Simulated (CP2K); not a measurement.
# Inner-shell spectrum of acetic anhydride, part 2 of 2

Where do the core excitations of acetic anhydride lie (C K edge), and which settings decide that?

CP2K 2026.2; core excitations of acetic anhydride by linear-response TDDFT with core-valence separation.

So far. Step 2 (Geometry): The optimisation converged. Bond lengths (Å): C1–C2 1.506, C2–O3 1.205, C2–O4 1.419, O4–C5 1.418, C5–C6 1.508, C5–O7 1.205, C–H 1.093 to 1.098.

### 4. GW2X correction, C K edge

Level of this step: core excitations by linear-response TDDFT with core-valence separation, all-electron GAPW, PBEh(45%), GW2X correction of the core level (CP2K).

Changed: GW2X switched on. The orbitals of the earlier run with this functional and basis are copied in, so most of the SCF is skipped.

Contents of run.inp:

```
&GLOBAL
  PROJECT mol
  RUN_TYPE ENERGY
  PRINT_LEVEL LOW
  PREFERRED_DIAG_LIBRARY SCALAPACK
&END GLOBAL
&FORCE_EVAL
  &DFT
    BASIS_SET_FILE_NAME EMSL_BASIS_SETS
    POTENTIAL_FILE_NAME POTENTIAL
    AUTO_BASIS RI_XAS MEDIUM
    CHARGE 0
    &MGRID
      CUTOFF 300
      REL_CUTOFF 50
      NGRIDS 5
    &END MGRID
    &QS
      METHOD GAPW
    &END QS
    &POISSON
      PERIODIC NONE
      PSOLVER WAVELET
    &END POISSON
    &SCF
      SCF_GUESS RESTART
      EPS_SCF 1.0E-07
      MAX_SCF 60
    &END SCF
    &XC
      &XC_FUNCTIONAL
        &HYB_GGA_XC_PBEH
          _BETA 0.45
        &END HYB_GGA_XC_PBEH
      &END XC_FUNCTIONAL
      &HF
        FRACTION 0.45
        &MEMORY
          MAX_MEMORY 6000
        &END MEMORY
      &END HF
    &END XC
    &XAS_TDP
      &DONOR_STATES
        DEFINE_EXCITED BY_INDEX
        ATOM_LIST 1 2
        STATE_TYPES 1s 1s
        N_SEARCH 7
        LOCALIZE
      &END DONOR_STATES
      TAMM_DANCOFF T
      N_EXCITED 30
      GRID C 150 200
      &KERNEL
        RI_REGION 3
        &XC_FUNCTIONAL
          &HYB_GGA_XC_PBEH
            _BETA 0.45
          &END HYB_GGA_XC_PBEH
        &END XC_FUNCTIONAL
        &EXACT_EXCHANGE
          FRACTION 0.45
        &END EXACT_EXCHANGE
      &END KERNEL
      &GW2X
      &END GW2X
    &END XAS_TDP
    &LOCALIZE
    &END LOCALIZE
  &END DFT
  &SUBSYS
    &CELL
      ABC 15 15 15
      PERIODIC NONE
    &END CELL
    &TOPOLOGY
      &CENTER_COORDINATES
      &END CENTER_COORDINATES
    &END TOPOLOGY
    &COORD
      C    -2.333237    0.359606    0.328234
      C    -1.217759    0.124461   -0.655513
      O    -1.318488    0.067523   -1.854979
      O    -0.006084   -0.020484    0.068115
      C     1.242625   -0.213090   -0.574714
      C     2.315900   -0.306919    0.480400
      O     1.397879   -0.282840   -1.767566
      H    -2.128955    1.261907    0.919832
      H    -3.272811    0.473572   -0.219142
      H    -2.404266   -0.480834    1.031282
      H     3.282703   -0.471246   -0.003538
      H     2.097395   -1.129119    1.174781
      H     2.345098    0.617462    1.072807
    &END COORD
    &KIND C
      BASIS_SET aug-cc-pVDZ
      POTENTIAL ALL
    &END KIND
    &KIND O
      BASIS_SET aug-cc-pVDZ
      POTENTIAL ALL
    &END KIND
    &KIND H
      BASIS_SET aug-cc-pVDZ
      POTENTIAL ALL
    &END KIND
  &END SUBSYS
&END FORCE_EVAL
```

Started as:

```bash
$ OMP_NUM_THREADS=2 cp2k.psmp -i run.inp -o run.out
```

Numbers of over 12 decimals in the logs are rounded to 6 here.

The program printed:

```text
 [... SCF ...]
 Total energy:                                              -381.368725
 [...]
  # Start of calculations for donor state of type 1s for atom   1 of kind C
    The following localized MO(s) have been associated with the donor state(s)
    based on the overlap with the components of a minimal STO basis:
                                             Spin   MO index     overlap(sum)
                                                1          7          0.99113
    The next best overlap for spin 1 is 0.00000 for MO with index    1
    Mulliken population analysis retricted to the associated MO(s) yields:
                                                  Spin  MO index     charge
                                                     1         7      0.991
    - GW2X correction for donor MO with spin  1 and MO index    7:
                             iteration                convergence (eV)
                                     1                       11.297895
                                     2                        1.248686
                                     3                        0.007569
      Final GW2X shift for this donor MO (eV):   6.538610
    Calculations done:
    First singlet XAS excitation energy (eV):                289.838454
    Ionization potentials for XPS (GW2X):                    293.091079
  # Start of calculations for donor state of type 1s for atom   2 of kind C
    The following localized MO(s) have been associated with the donor state(s)
    based on the overlap with the components of a minimal STO basis:
                                             Spin   MO index     overlap(sum)
                                                1          5          0.99833
    The next best overlap for spin 1 is 0.00000 for MO with index    1
    Mulliken population analysis retricted to the associated MO(s) yields:
                                                  Spin  MO index     charge
                                                     1         5      0.999
    - GW2X correction for donor MO with spin  1 and MO index    5:
                             iteration                convergence (eV)
                                     1                       11.204193
                                     2                        1.192591
                                     3                        0.006720
      Final GW2X shift for this donor MO (eV):   6.689380
    Calculations done:
    First singlet XAS excitation energy (eV):                290.194708
    Ionization potentials for XPS (GW2X):                    296.943571
  !===========================================================================!
  !     End of TDDFPT driven X-rays absorption spectroscopy calculations      !
  !===========================================================================!
 ENERGY| Total FORCE_EVAL ( QS ) energy [hartree]           -379.604750
```

Wall time 31 s (2 threads of Arm Neoverse V2, shared host); peak memory 2.9 GiB; 55 s of CPU time.

The closing ENERGY line (-379.605 Ha) differs from the SCF total energy (-381.369 Ha); it is printed after the GW2X step and isn't used here.

Against PBEh(45%) in aug-cc-pVDZ, the leading lines move by +6.54 eV (C1, to 291.58) and +6.69 eV (C2, to 290.19).

| atom | GW2X shift (eV) | core ionisation energy (eV) | leading line (eV) | term value (eV) |
| --- | --- | --- | --- | --- |
| C1 | 6.54 | 293.09 | 291.58 | 1.51 |
| C2 | 6.69 | 296.94 | 290.19 | 6.75 |

### 5. Another basis, C K edge

Changed: basis from aug-cc-pVDZ to pc-2.

Contents of run.inp:

```
&GLOBAL
  PROJECT mol
  RUN_TYPE ENERGY
  PRINT_LEVEL LOW
  PREFERRED_DIAG_LIBRARY SCALAPACK
&END GLOBAL
&FORCE_EVAL
  &DFT
    BASIS_SET_FILE_NAME EMSL_BASIS_SETS
    POTENTIAL_FILE_NAME POTENTIAL
    AUTO_BASIS RI_XAS MEDIUM
    CHARGE 0
    &MGRID
      CUTOFF 300
      REL_CUTOFF 50
      NGRIDS 5
    &END MGRID
    &QS
      METHOD GAPW
    &END QS
    &POISSON
      PERIODIC NONE
      PSOLVER WAVELET
    &END POISSON
    &SCF
      SCF_GUESS ATOMIC
      EPS_SCF 1.0E-07
      MAX_SCF 60
    &END SCF
    &XC
      &XC_FUNCTIONAL
        &HYB_GGA_XC_PBEH
          _BETA 0.45
        &END HYB_GGA_XC_PBEH
      &END XC_FUNCTIONAL
      &HF
        FRACTION 0.45
        &MEMORY
          MAX_MEMORY 6000
        &END MEMORY
      &END HF
    &END XC
    &XAS_TDP
      &DONOR_STATES
        DEFINE_EXCITED BY_INDEX
        ATOM_LIST 1 2
        STATE_TYPES 1s 1s
        N_SEARCH 7
        LOCALIZE
      &END DONOR_STATES
      TAMM_DANCOFF T
      N_EXCITED 30
      GRID C 150 200
      &KERNEL
        RI_REGION 3
        &XC_FUNCTIONAL
          &HYB_GGA_XC_PBEH
            _BETA 0.45
          &END HYB_GGA_XC_PBEH
        &END XC_FUNCTIONAL
        &EXACT_EXCHANGE
          FRACTION 0.45
        &END EXACT_EXCHANGE
      &END KERNEL
    &END XAS_TDP
    &LOCALIZE
    &END LOCALIZE
  &END DFT
  &SUBSYS
    &CELL
      ABC 15 15 15
      PERIODIC NONE
    &END CELL
    &TOPOLOGY
      &CENTER_COORDINATES
      &END CENTER_COORDINATES
    &END TOPOLOGY
    &COORD
      C    -2.333237    0.359606    0.328234
      C    -1.217759    0.124461   -0.655513
      O    -1.318488    0.067523   -1.854979
      O    -0.006084   -0.020484    0.068115
      C     1.242625   -0.213090   -0.574714
      C     2.315900   -0.306919    0.480400
      O     1.397879   -0.282840   -1.767566
      H    -2.128955    1.261907    0.919832
      H    -3.272811    0.473572   -0.219142
      H    -2.404266   -0.480834    1.031282
      H     3.282703   -0.471246   -0.003538
      H     2.097395   -1.129119    1.174781
      H     2.345098    0.617462    1.072807
    &END COORD
    &KIND C
      BASIS_SET pc-2
      POTENTIAL ALL
    &END KIND
    &KIND O
      BASIS_SET pc-2
      POTENTIAL ALL
    &END KIND
    &KIND H
      BASIS_SET pc-2
      POTENTIAL ALL
    &END KIND
  &END SUBSYS
&END FORCE_EVAL
```

The program printed:

```text
 [... SCF ...]
 Total energy:                                              -381.466152
 [...]
  # Start of calculations for donor state of type 1s for atom   1 of kind C
    The following localized MO(s) have been associated with the donor state(s)
    based on the overlap with the components of a minimal STO basis:
                                             Spin   MO index     overlap(sum)
                                                1          7          0.99801
[...]
Mulliken population analysis retricted to the associated MO(s) yields:
                                                  Spin  MO index     charge
                                                     1         5      0.999
    Calculations done:
    First singlet XAS excitation energy (eV):                283.253735
  !===========================================================================!
  !     End of TDDFPT driven X-rays absorption spectroscopy calculations      !
  !===========================================================================!
 ENERGY| Total FORCE_EVAL ( QS ) energy [hartree]           -381.466152
```

It took 2.1 min on 2 threads; peak memory 4.3 GiB; 3.9 min of CPU time.

Against PBEh(45%) in aug-cc-pVDZ, the leading lines move by -0.08 eV (C1, to 284.96) and -0.25 eV (C2, to 283.25); the strength of C1's goes from 0.0204 to 0.0249.

| atom | energy (eV) | states | strength, one atom |
| --- | --- | --- | --- |
| C1 (bonded to C and 3 H), 2 alike | 284.21 | 1 | 0.0078 |
|  | 284.96 | 1 | 0.0249 |
|  | 285.08 | 1 | 0.0337 |
|  | 285.77 | 1 | 0.0116 |
| C2 (bonded to C and 2 O), 2 alike | 283.25 | 1 | 0.0791 |
|  | 288.31 | 1 | 0.0017 |
|  | 288.38 | 1 | 0.0136 |
|  | 289.22 | 1 | 0.0377 |

### 6. Full TDDFT, C K edge

Changed: the Tamm–Dancoff approximation dropped. The orbitals of the earlier run with this functional and basis are copied in, so most of the SCF is skipped.

Contents of run.inp:

```
&GLOBAL
  PROJECT mol
  RUN_TYPE ENERGY
  PRINT_LEVEL LOW
  PREFERRED_DIAG_LIBRARY SCALAPACK
&END GLOBAL
&FORCE_EVAL
  &DFT
    BASIS_SET_FILE_NAME EMSL_BASIS_SETS
    POTENTIAL_FILE_NAME POTENTIAL
    AUTO_BASIS RI_XAS MEDIUM
    CHARGE 0
    &MGRID
      CUTOFF 300
      REL_CUTOFF 50
      NGRIDS 5
    &END MGRID
    &QS
      METHOD GAPW
    &END QS
    &POISSON
      PERIODIC NONE
      PSOLVER WAVELET
    &END POISSON
    &SCF
      SCF_GUESS RESTART
      EPS_SCF 1.0E-07
      MAX_SCF 60
    &END SCF
    &XC
      &XC_FUNCTIONAL
        &HYB_GGA_XC_PBEH
          _BETA 0.45
        &END HYB_GGA_XC_PBEH
      &END XC_FUNCTIONAL
      &HF
        FRACTION 0.45
        &MEMORY
          MAX_MEMORY 6000
        &END MEMORY
      &END HF
    &END XC
    &XAS_TDP
      &DONOR_STATES
        DEFINE_EXCITED BY_INDEX
        ATOM_LIST 1 2
        STATE_TYPES 1s 1s
        N_SEARCH 7
        LOCALIZE
      &END DONOR_STATES
      TAMM_DANCOFF F
      N_EXCITED 30
      GRID C 150 200
      &KERNEL
        RI_REGION 3
        &XC_FUNCTIONAL
          &HYB_GGA_XC_PBEH
            _BETA 0.45
          &END HYB_GGA_XC_PBEH
        &END XC_FUNCTIONAL
        &EXACT_EXCHANGE
          FRACTION 0.45
        &END EXACT_EXCHANGE
      &END KERNEL
    &END XAS_TDP
    &LOCALIZE
    &END LOCALIZE
  &END DFT
  &SUBSYS
    &CELL
      ABC 15 15 15
      PERIODIC NONE
    &END CELL
    &TOPOLOGY
      &CENTER_COORDINATES
      &END CENTER_COORDINATES
    &END TOPOLOGY
    &COORD
      C    -2.333237    0.359606    0.328234
      C    -1.217759    0.124461   -0.655513
      O    -1.318488    0.067523   -1.854979
      O    -0.006084   -0.020484    0.068115
      C     1.242625   -0.213090   -0.574714
      C     2.315900   -0.306919    0.480400
      O     1.397879   -0.282840   -1.767566
      H    -2.128955    1.261907    0.919832
      H    -3.272811    0.473572   -0.219142
      H    -2.404266   -0.480834    1.031282
      H     3.282703   -0.471246   -0.003538
      H     2.097395   -1.129119    1.174781
      H     2.345098    0.617462    1.072807
    &END COORD
    &KIND C
      BASIS_SET aug-cc-pVDZ
      POTENTIAL ALL
    &END KIND
    &KIND O
      BASIS_SET aug-cc-pVDZ
      POTENTIAL ALL
    &END KIND
    &KIND H
      BASIS_SET aug-cc-pVDZ
      POTENTIAL ALL
    &END KIND
  &END SUBSYS
&END FORCE_EVAL
```

The program printed:

```text
 [... SCF ...]
 Total energy:                                              -381.368725
 [...]
  # Start of calculations for donor state of type 1s for atom   1 of kind C
    The following localized MO(s) have been associated with the donor state(s)
    based on the overlap with the components of a minimal STO basis:
                                             Spin   MO index     overlap(sum)
                                                1          7          0.99113
[...]
Mulliken population analysis retricted to the associated MO(s) yields:
                                                  Spin  MO index     charge
                                                     1         5      0.999
    Calculations done:
    First singlet XAS excitation energy (eV):                283.503709
  !===========================================================================!
  !     End of TDDFPT driven X-rays absorption spectroscopy calculations      !
  !===========================================================================!
 ENERGY| Total FORCE_EVAL ( QS ) energy [hartree]           -381.368725
```

Elapsed: 29 s, on 2 threads; peak memory 2.7 GiB; 51 s of CPU time.

Against PBEh(45%) in aug-cc-pVDZ, the leading lines stay where they were.

### 7. A changed run, C K edge

In this try the input is made faulty on purpose, to show what that does.

Contents of run.inp:

```
&GLOBAL
  PROJECT mol
  RUN_TYPE ENERGY
  PRINT_LEVEL LOW
  PREFERRED_DIAG_LIBRARY SCALAPACK
&END GLOBAL
&FORCE_EVAL
  &DFT
    BASIS_SET_FILE_NAME EMSL_BASIS_SETS
    POTENTIAL_FILE_NAME POTENTIAL
    AUTO_BASIS RI_XAS MEDIUM
    CHARGE 0
    &MGRID
      CUTOFF 300
      REL_CUTOFF 50
      NGRIDS 5
    &END MGRID
    &QS
      METHOD GAPW
    &END QS
    &POISSON
      PERIODIC NONE
      PSOLVER WAVELET
    &END POISSON
    &SCF
      SCF_GUESS RESTART
      EPS_SCF 1.0E-07
      MAX_SCF 60
    &END SCF
    &XC
      &XC_FUNCTIONAL
        &HYB_GGA_XC_PBEH
          _BETA 0.45
        &END HYB_GGA_XC_PBEH
      &END XC_FUNCTIONAL
      &HF
        FRACTION 0.45
        &MEMORY
          MAX_MEMORY 6000
        &END MEMORY
      &END HF
    &END XC
    &XAS_TDP
      &DONOR_STATES
        DEFINE_EXCITED BY_INDEX
        ATOM_LIST 1 2
        STATE_TYPES 1s 1s
        N_SEARCH 7
        LOCALIZE
      &END DONOR_STATES
      TAMM_DANCOFF T
      N_EXCITED 30
      GRID C 10 15
      &KERNEL
        RI_REGION 3
        &XC_FUNCTIONAL
          &HYB_GGA_XC_PBEH
            _BETA 0.45
          &END HYB_GGA_XC_PBEH
        &END XC_FUNCTIONAL
        &EXACT_EXCHANGE
          FRACTION 0.45
        &END EXACT_EXCHANGE
      &END KERNEL
    &END XAS_TDP
    &LOCALIZE
    &END LOCALIZE
  &END DFT
  &SUBSYS
    &CELL
      ABC 15 15 15
      PERIODIC NONE
    &END CELL
    &TOPOLOGY
      &CENTER_COORDINATES
      &END CENTER_COORDINATES
    &END TOPOLOGY
    &COORD
      C    -2.333237    0.359606    0.328234
      C    -1.217759    0.124461   -0.655513
      O    -1.318488    0.067523   -1.854979
      O    -0.006084   -0.020484    0.068115
      C     1.242625   -0.213090   -0.574714
      C     2.315900   -0.306919    0.480400
      O     1.397879   -0.282840   -1.767566
      H    -2.128955    1.261907    0.919832
      H    -3.272811    0.473572   -0.219142
      H    -2.404266   -0.480834    1.031282
      H     3.282703   -0.471246   -0.003538
      H     2.097395   -1.129119    1.174781
      H     2.345098    0.617462    1.072807
    &END COORD
    &KIND C
      BASIS_SET aug-cc-pVDZ
      POTENTIAL ALL
    &END KIND
    &KIND O
      BASIS_SET aug-cc-pVDZ
      POTENTIAL ALL
    &END KIND
    &KIND H
      BASIS_SET aug-cc-pVDZ
      POTENTIAL ALL
    &END KIND
  &END SUBSYS
&END FORCE_EVAL
```

The program printed:

```text
 [... SCF ...]
 Total energy:                                              -381.368725
 [...]
  # Start of calculations for donor state of type 1s for atom   1 of kind C
    The following localized MO(s) have been associated with the donor state(s)
    based on the overlap with the components of a minimal STO basis:
                                             Spin   MO index     overlap(sum)
                                                1          7          0.99113
[...]
Mulliken population analysis retricted to the associated MO(s) yields:
                                                  Spin  MO index     charge
                                                     1         5      0.999
    Calculations done:
    First singlet XAS excitation energy (eV):                283.510230
  !===========================================================================!
  !     End of TDDFPT driven X-rays absorption spectroscopy calculations      !
  !===========================================================================!
 ENERGY| Total FORCE_EVAL ( QS ) energy [hartree]           -381.368725
```

Elapsed: 23 s, on 2 threads; peak memory 2.6 GiB; 40 s of CPU time.

The input has a fault: the atomic grid of the kernel is far too coarse. Against PBEh(45%) in aug-cc-pVDZ, the leading lines move by 0.00 eV (C1, to 285.04) and +0.01 eV (C2, to 283.51).

| atom | energy (eV) | states | strength, one atom |
| --- | --- | --- | --- |
| C1 (bonded to C and 3 H), 2 alike | 284.20 | 1 | 0.0049 |
|  | 285.04 | 1 | 0.0202 |
|  | 285.13 | 1 | 0.0227 |
|  | 285.65 | 1 | 0.0023 |
| C2 (bonded to C and 2 O), 2 alike | 283.51 | 1 | 0.0749 |
|  | 288.25 | 1 | 0.0052 |
|  | 288.55 | 1 | 0.0016 |
|  | 289.24 | 1 | 0.0326 |

### 8. The C K edge level by level

| level | exact exchange (%) | C1 (eV) | C2 (eV) |
| --- | --- | --- | --- |
| PBEh(45%) | 45 | 285.04* | 283.50 |
| PBEh(45%) + GW2X | 45 | 291.58* | 290.19 |

Leading lines; a star marks one with a weaker line over the strength cut below it.

### 9. Results

| Property | Result |
| --- | --- |
| C 1s ionisation energy, PBEh(45%) + GW2X | C1 293.09 and C2 296.94 eV |
| C K edge, leading lines, PBEh(45%) + GW2X | C1 291.58 eV and C2 290.19 eV |

**Reading.** At PBEh(45%) + GW2X the leading lines run from C2 (bonded to C and 2 O) to C1 (bonded to C and 3 H) over 1.39 eV. Lines are vertical, at one geometry, with no vibrational structure. GW2X ionisation energies and lines can be off by 1 to 2 eV either way, and a good line position may hide errors that cancel. These values hold no scalar relativity, about 0.1 eV for C 1s. Rydberg lines, and the discretised continuum above threshold, depend on the basis and the box.

[Banner, clock and machine lines of the logs are left out without a mark of their own.]

[Logs are printed without paths, hosts, clocks, repeated set-up lines and the standing remarks that a program may print on its own settings, such as how far it seeks lower states.]

[Hosts, paths, dates, database ids (printed as entryN), source tags and the programs' standing remarks are cut or masked in the printed files.]
